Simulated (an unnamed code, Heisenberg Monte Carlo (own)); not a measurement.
# From J_ij to an ordering temperature, by hand: 1 ML Ni on Rh(001), 2 substrate layers

Task: from a short table of exchange couplings for 1 ML Ni on Rh(001), 2 substrate layers, derive the molecular field and what follows from it.

Program: the unnamed code. Level of theory: PBEsol; plane-wave spin-polarised DFT, collinear, PAW, exchange couplings from one run's states; PAW set soft_1. Results are calculated unless marked as measured.

In doubt: couplings from runs with rigid moments are approximate, which bears on exchange couplings and what follows from them.

### Step 1. The structure

The cell holds 3 atoms: 2 Rh and 1 Ni. Cell: a = 2.684 Å, b = 2.684 Å, c = 17.649 Å, α = 90.0°, β = 90.0°, γ = 90.0°. pseudomorphic film on a typed substrate lattice, hard-sphere layer spacings, unrelaxed, 14 A of vacuum. Vacuum lies along c.

### Step 2. Given

input.yaml reads:

```yaml
crystal:
  lattice:
    - [2.683965, 0.0, 0.0]
    - [0.0, 2.683965, 0.0]
    - [0.0, 0.0, 17.648507]
  atoms:
    - { symbol: Rh, position: [0.0, 0.0, 0.396634] }
    - { symbol: Rh, position: [0.5, 0.5, 0.50417] }
    - { symbol: Ni, position: [0.0, 0.0, 0.603366], spin: 0.6 }
magnetization:
  spin_polarized: true
kpoints:
  mp_grid: { grid: [12, 12, 1] }
  band_path:
    path: [[0.0, 0.0, 0.0], [0.0, 0.5, 0.0], [0.5, 0.5, 0.0], [0.0, 0.0, 0.0]]
    npoints: 11
hamiltonian:
  xc: pbesol
  pseudopotentials: { kind: paw, paw: { folder: soft_1 }, xc_functional: pbe }
scf:
  occupations: { method: fermi_dirac, width: 0.15 }
  lower_state_search: "off"
output:
  write_bands: true
  eigenstates:
    nscf_kmesh: { grid: [20, 20, 1] }
    top_band: c52
    exchange_couplings: { magnetic: [{ species: Ni }] }
checkpoint:
  read: ground.run
```

Command:

```bash
$ dft run input.yaml --threads 4 --pin off --max-ram 8192MiB --backend cpu --events-out ev --progress --plain --runs-dir out
```

Numbers of over 12 decimals in the logs are rounded to 6 here.

Output:

```text
[...]
k-point 0 ↑: bands = [... 22 lower, 1.9238, 1.9238, 1.9524, 2.6559, 3.2012, 3.2988, 3.2988, 3.4649, ... 3 higher]
  k-point 1 ↑: bands = [... 22 lower, 1.7198, 1.8185, 2.0515, 2.5517, 2.8184, 3.3046, 3.4154, 3.5886, ... 3 higher]
  k-point 2 ↑: bands = [... 22 lower, 1.5360, 1.8804, 2.0419, 2.3589, 2.3782, 3.1362, 3.4421, 4.2251, ... 3 higher]
  k-point 27 ↓: bands = [... 22 lower, 3.0880, 3.1449, 3.1681, 4.1394, 4.4526, 7.2168, 7.2168, 10.8850, ... 3 higher]
[key lines of the parts left out:]
SCF converged after 3 iterations
Magnetization: 0.8052 μB (26.4026 up, 25.5974 down)
Free energy (F): -18480.149311 eV
Fermi energy:    2.927938 eV
```

Elapsed: 1.9 min, on 4 threads of AMD EPYC 9R14 (Zen 4), shared host; peak memory 1.9 GiB; 7.5 min of CPU time.

This run about the ferromagnetic state, at constrained moments, gave the couplings below. The convention is E = −Σ J_ij e_i·e_j over ordered pairs of unit vectors, so every pair counts twice and J > 0 favours parallel moments. The Ni atoms that carry the moments see the same couplings, so one of them stands for all; s is +1 for neighbours whose moment is parallel in this state and −1 for opposed ones.

```csv
distance (Å),neighbours z,s,J (meV)
2.68,4,+1,3.53
3.80,4,+1,0.143
5.37,4,+1,0.144
```

Shells beyond 5.37 Å are left out: from this cut on the running sum stays, over the next shells, within 2.5 % of the sum out to 8.1 Å, so closeness to the program's value is partly built in; the exercise shows the formula.

### Step 3. The molecular field

Replace the neighbours of one spin by their thermal mean, ⟨e_j⟩ = s_j m ẑ. Since each pair enters the energy twice, the spin feels E = −h e_z with h = 2 J₀ m and J₀ = Σ z s J. A classical unit vector in this field has m = L(h/k_BT), and the Langevin function starts as L(x) ≈ x/3. A solution with m ≠ 0 first appears where 2 J₀/(3 k_BT) = 1.

| distance (Å) | z × s × J | term (meV) | running J₀ (meV) | 2 J₀/3k_B (K) |
| --- | --- | --- | --- | --- |
| 2.68 | 4 × (+1) × (3.53) | 14.1 | 14.1 | 109 |
| 3.80 | 4 × (+1) × (0.143) | 0.572 | 14.7 | 114 |
| 5.37 | 4 × (+1) × (0.144) | 0.576 | 15.3 | 118 |

With k_B = 0.08617 meV/K: T = 2 × 15.27 / (3 × 0.08617) = 118 K. The program, summing all shells, gives 120 K.

### Step 4. A magnon energy

A small precession e_i ∝ exp(iq·R_i) about the ferromagnet obeys ħω(q) = (2g/μ)[J(0) − J(q)], without damping, with g = 2, μ = 0.7976 the moment in Bohr magnetons that a rotation carries, and J(q) = Σ J cos(q·R). At the point M, q = (0.500, 0.500, 0.000) in fractions of the reciprocal vectors:

| distance (Å) | z | Σ cos(q·R) | (z − Σ cos) × J (meV) |
| --- | --- | --- | --- |
| 2.68 | 4 | -4.00 | 28.2 |
| 3.80 | 4 | 4.00 | 0 |
| 5.37 | 4 | 4.00 | 0 |

The sum is 28.2 meV, so ħω = 4 × 28.24 / 0.7976 = 142 meV. The program's branch has 142 meV there.

### Step 5. Summary of results

```json
{"J₀ from the table": "15.3 meV", "mean-field temperature by hand": "118 K", "mean-field temperature of the program": "120 K", "magnon at M, by hand and by the program": "142 and 142 meV"}
```

The table gives J₀ = 15.3 meV and a mean-field temperature of 118 K, 1.9 % from the program's value. Summed by distance, the neighbours at 2.68 Å support the order most, with 14.1 meV.

What this leaves open: Isotropic couplings in fewer than three dimensions give no order above 0 K, so the mean-field number is a scale of the couplings and no transition. In sibling runs with other settings (the kind of rotation and strain; 1 of 7 at rigid moments) the mean-field temperature, where this order stays the lowest by its couplings, runs from 34.0 to 177 K. This exercise is set only for crystals whose listed pairs give the program's mean-field value within 4 %, so that agreement is no test of the method. Temperatures are for classical spins of fixed length. Moments collapsed or turned in other starts, so a Heisenberg model is a rough guide here. The program's own search for lower states was off in the run that this rests on.

[Logs and program files are shortened in this print: banners, set-up blocks, solver, clock and traceback lines can be left out without a mark of their own.]

[Logs are printed without paths, hosts, clocks, repeated set-up lines and the standing remarks that a program may print on its own settings, such as how far it seeks lower states.]

[Hosts, paths, dates, database ids (printed as entryN), source tags and the programs' standing remarks are cut or masked in the printed files.]

[Where a cell is said to come from a database of computed structures, the database is the Materials Project.]
